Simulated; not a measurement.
## SrHfO3 (model cell, started as cubic perovskite with Hf in the octahedra), mode at q = (-0.5, -0.5, -0.5) of 186.9i cm⁻¹, pattern of space group no. 140: energy from the parent against largest atomic shift, fitted and tested on a withheld row

System: SrHfO3 (model cell, started as cubic perovskite with Hf in the octahedra), mode at q = (-0.5, -0.5, -0.5) of 186.9i cm⁻¹, pattern of space group no. 140, 2 Sr, 2 Hf and 6 O in the cell. Cell as run: a = 5.754, b = 5.754, c = 5.754 Å, angles 90.0, 60.0, 60.0°, 10 atoms. From the study “SrHfO3 (model cell, started as cubic perovskite with Hf in the octahedra): a soft mode frozen in”.

Method: DFT LDA, scalar-relativistic, plane waves, PAW; PAW set soft_1. Settings shared by all rows: cutoff 420 eV. Each path keeps the symmetry of its pattern, so a lower phase may lie along a pattern not tried. Spin-orbit coupling is left out, which can matter for the heavy elements here. The starting cell was built on a prototype and not taken from a measurement, so the phase need not exist.

Computed values, one withheld:

| largest atomic shift (Å) | energy from the parent (meV/atom) |
| --- | --- |
| 0 | 0.00 |
| 0.04 | ? |
| 0.08 | -2.58 |
| 0.14 | -7.57 |
| 0.22 | -17.00 |
| 0.32 | -29.62 |
| 0.45 | -37.23 |
| 0.6 | -13.02 |

**Question.** Fit the rows given and predict the energy from the parent at largest atomic shift = 0.04 Å.

**Law.** Measured from the parent, where it is zero, the energy is expanded in even powers of the amplitude, as for a mode whose two signs are alike. In symbols, E = c2 u² + c4 u⁴ + c6 u⁶, with energy from the parent in meV/atom.

**Fit.** Least squares on 6 rows gives c2 = -407.722, c4 = 1200.76 and c6 = -468.536.

| largest atomic shift (Å) | computed | fit | computed − fit |
| --- | --- | --- | --- |
| 0.08 | -2.58 | -2.560 | -0.020 |
| 0.14 | -7.57 | -7.534 | -0.036 |
| 0.22 | -17.00 | -16.974 | -0.026 |
| 0.32 | -29.62 | -29.663 | 0.043 |
| 0.45 | -37.23 | -37.216 | -0.014 |
| 0.6 | -13.02 | -13.021 | 0.001 |

The quadratic term is negative, so the parent is unstable along this mode; the fit's minimum lies at u = 0.437 Å, 37.3 meV/atom down.

**Prediction.** At largest atomic shift = 0.04 Å the law predicts -0.649 meV/atom. The computed value is -0.65 meV/atom, within one unit of its last digit of the prediction. The row lies between zero, where the law vanishes, and the first fitted row, so this is an interpolation. The miss is of the size of the rounding of the printed values.

Measured cost of this study's runs, whether or not they are used above (LDA, SrHfO3, cutoff 420 eV), all on 8 threads of Arm Neoverse V2, shared host:

| run | atoms | k-mesh | q-mesh | runs | wall time |
| --- | --- | --- | --- | --- | --- |
| SCF | 5 | 4×4×4 | – | 1 | 0.54 s |
| cell relaxation | 5 | 6×6×6 | – | 1 | 3.9 s |
| cell relaxation | 5 | 8×8×8 | – | 1 | 1.9 s |
| DFPT phonons | 5 | 8×8×8 | – | 1 | 42 s |
| DFPT phonons | 5 | 8×8×8 | 4×4×4 | 1 | 8.7 min |
| SCF | 10 | 6×6×6 | – | 8 | 1.6 to 3.2 s each |

[Hosts, paths, dates, database ids (printed as entryN), source tags and the programs' standing remarks are cut or masked in the printed files.]
